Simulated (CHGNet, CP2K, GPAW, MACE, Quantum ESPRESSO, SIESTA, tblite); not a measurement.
# GPAW on random zinc-blende (B, In, Al)As solid solution (64 atoms): settings against a plane-wave reference, part 2 of 2

Aim: run random zinc-blende (B, In, Al)As solid solution (64 atoms) in GPAW and see how near its forces come to a plane-wave reference.

Program: GPAW 26.7.0; the method stands at each step. Banners, paths, timers and routine set-up lines are dropped from the logs unmarked, and long logs keep their key lines alone; longer cuts are marked.

So far, r.m.s. force component (eV/Å): step 2 (PBE, LCAO dzp, h 0.2 Å) 1.87; step 3 (PBE, plane waves 550 eV) 1.81; step 4 (LDA, LCAO dzp, h 0.2 Å) 1.75.

### 5. PBE, LCAO dzp, h 0.2 Å, other mixer settings

Method: Kohn-Sham DFT, PBE, PAW, atomic orbitals (dzp).

The input, run.py:

```python
import numpy as np
from ase.io import read
from gpaw import GPAW, FermiDirac, Mixer

atoms = read("structure.xyz")
atoms.calc = GPAW(
    mode="lcao",
    basis="dzp",
    h=0.2,
    xc="PBE",
    kpts={"size": (1, 1, 1), "gamma": True},
    occupations=FermiDirac(0.05),
    mixer=Mixer(0.03, 7, 100),
    maxiter=200,
    symmetry={"point_group": False},
    txt="gpaw.txt",
)
energy = atoms.get_potential_energy(force_consistent=True)
forces = atoms.get_forces()
print(f"energy {energy:.6f} eV")
print("forces (eV/A)")
for i, (a, f) in enumerate(zip(atoms, forces)):
    print(f"{i:4d} {a.symbol:2s} {f[0]:10.5f} {f[1]:10.5f} {f[2]:10.5f}")
print(f"Fermi level {atoms.calc.get_fermi_level():.4f} eV")
for k in range(len(atoms.calc.get_ibz_k_points())):
    for s in range(atoms.calc.get_number_of_spins()):
        e = atoms.calc.get_eigenvalues(kpt=k, spin=s)
        n = np.searchsorted(e, atoms.calc.get_fermi_level())
        print(f"k {k} spin {s} levels about the Fermi level:", np.round(e[max(n - 6, 0):n], 4).tolist(), "|", np.round(e[n:n + 6], 4).tolist())
```

The input, structure.xyz:

```xyz
64
Lattice="10.99800 0.00000 0.00000 0.00000 10.99800 0.00000 0.00000 0.00000 10.99800" Properties=species:S:1:pos:R:3 pbc="T T T"
[... 64 atom lines left out: the same atoms as in the first run ...]
```

Command:

```sh
OMP_NUM_THREADS=1 python run.py > output.txt
```

Log:

```text
energy -253.273062 eV
forces (eV/A)
   0 Al    0.72181   -1.62000    1.05280
   1 As   -2.64742   -2.62303    6.03521
   2 B    -0.13706   -0.15463    0.10051
   3 As   -3.39609    0.02902    0.24686
   4 B    -0.42793    0.08220    0.09683
   5 As   -1.14958   -1.58901   -1.62238
   6 In    1.46580    2.20858   -2.66914
   7 As    1.73904   -0.81223    1.35798
   8 B    -0.01867    0.34068   -0.07616
   9 As   -3.37765   -2.17332    1.37873
  10 B     0.56420   -0.52180   -0.07119
  11 As   -0.96345    1.03253   -2.74692
[...]
59 As    0.14219   -2.63026    4.67814
  60 Al    2.08290   -0.17761   -0.44202
  61 As   -1.68350    1.51798    0.50349
  62 In   -2.54567    1.78661    2.94583
  63 As    3.89564    1.32900   -2.28070
Fermi level 6.3323 eV
k 0 spin 0 levels about the Fermi level: [4.7966, 4.8296, 4.9053, 5.8339, 5.8478, 5.8953] | [6.7483, 6.878, 6.9428, 7.0276, 7.0679, 7.1028]
```

gpaw.txt:

```text
Input parameters:
  mode=LCAO(),
  basis={'default': 'dzp'},
  h=0.2,
  kpts=MonkhorstPack(size=(1, 1, 1), gamma=True),
  maxiter=200,
  mixer=Pulay(name='pulay', nmaxold=7, beta=0.03, weight=100, sigma=0.015, g_ss=None),
  occupations=Occupations(name='fermi-dirac', width=0.05, fixmagmom=False),
[... lines left out ...]
  Fermi-Dirac:
[... lines left out ...]
convergence criteria:
- Maximum [total energy] change in last 3 cyles: 0.0005 eV / valence electron
[... lines left out ...]
Converged in 17 steps
[... lines left out ...]
  Free energy:    -253.273062
[... lines left out ...]
Fermi level: 6.332
[... lines left out ...]
|          0 |        -9.904 |     2.000 |
|        ... |               |           |
|        175 |         4.732 |     2.000 |
|        176 |         4.761 |     2.000 |
[...]
|        190 |         7.195 |     0.000 |
|        ... |               |           |
|        223 |        10.001 |     0.000 |
Gap: 0.853 eV
Transition (v -> c):
  (s=0, k=0, n=182, [0.00, 0.00, 0.00]) -> (s=0, k=0, n=183, [0.00, 0.00, 0.00])
No difference between direct/indirect transitions
```

Hardware: 1 thread of Arm Neoverse V1, shared host.

Numbers from this run, and their distance from the reference:

| Item | Value |
| --- | --- |
| r.m.s. force component | 1.87 eV/Å |
| r.m.s. difference of force components | 52.94 meV/Å |
| longest difference of force vectors | 217.7 meV/Å |
| force difference over r.m.s. force | 2.893 % |
| slope of forces against the reference's | 1.022 |
| correlation of force components | 0.9998 |
| gap (highest filled to lowest empty level) | 0.853 eV |
| gap difference | 0.0502 eV |
| energy less the same-level run's | 0 meV/atom |
| r.m.s. force difference from the same-level run | 1.595 meV/Å |

Against the first run (2.9 %), the force difference from the reference is 2.9 % (17 SCF steps against 11): another solver or mixer reaches the same state.

### 6. All runs compared

Differences are against the plane-wave reference, forces as r.m.s. over components; share is that over the reference's r.m.s. force, slope the least-squares factor from reference forces to these. Total energies of different programs have different zeros and aren't compared.

```tsv
run	Δ force, r.m.s. (meV/Å)	share (%)	slope	Δ pressure (GPa)	Δ gap (eV)	cores	CPU time	memory (GiB)
reference	-	-	-	-	-	4	10 min	2.8
GPAW PBE, LCAO dzp, h 0.2 Å	52.8	2.89	1.022	-	0.0503	1	-	-
GPAW PBE, plane waves 550 eV	35.2	1.92	0.987	-0.333	-0.0019	1	-	-
GPAW LDA, LCAO dzp, h 0.2 Å	108	5.92	0.954	-	-0.0283	1	-	-
GPAW PBE, LCAO dzp, h 0.2 Å, other mixer settings	52.9	2.89	1.022	-	0.0502	1	-	-
```

CPU time is summed over cores on a shared host, where runs went side by side, so it is rough. Memory under MPI is the largest rank's times the ranks.

Within one program, basis, potentials and functional, energies share a zero. Each run against its twin at the usual cutoff or grid and solver:

```tsv
run	twin	Δ energy (meV/atom)	Δ force, r.m.s. (meV/Å)
GPAW PBE, LCAO dzp, h 0.2 Å, other mixer settings	LCAO dzp, h 0.2 Å	0	1.59
```

### 7. What came out

```
nearest in forces : GPAW PBE, plane waves 550 eV, 1.9 %
```

What this shows: PBE on plane waves or a grid with other potentials, cutoffs or grids differs from the reference by 1.9 % (GPAW PBE, plane waves 550 eV) of the r.m.s. force; this holds the reference's own error, so differences of a few per cent don't tell which side is nearer the exact PBE result. The PBE runs in local orbitals differ by 2.9 % in each run; basis, grid and potentials can all enter. Rows with another functional or a dispersion term differ by 5.9 % (GPAW LDA, LCAO dzp, h 0.2 Å), which mixes the change of model with differences of basis and potentials. At the same functional, gaps differ from the reference's 0.803 eV by between -0.00 and +0.05 eV. These are spacings on the run's k-points, which needn't hold the band edges. The reference's pressure holds the uncorrected Pulay stress of its 50 Ry basis, so small pressure differences, and their order, may be the reference's own error. The host structure and its lattice constant were typed by rule, without a check against the phase diagram. The reference's pressure of 12 GPa belongs to a cell and atoms that aren't relaxed at this level. The electronic-structure runs sample only Γ, in a cell whose shortest periodic width is 11 Å.

[Also dropped from logs without a mark: logging warnings of Python, and SIESTA's first energy breakdown and zero terms.]

[Logs are printed without paths, hosts, clocks, repeated set-up lines and the standing remarks that a program may print on its own settings, such as how far it seeks lower states.]

[Hosts, paths, dates, database ids (printed as entryN), source tags and the programs' standing remarks are cut or masked in the printed files.]

[This study's Quantum ESPRESSO runs used version 7.5.]
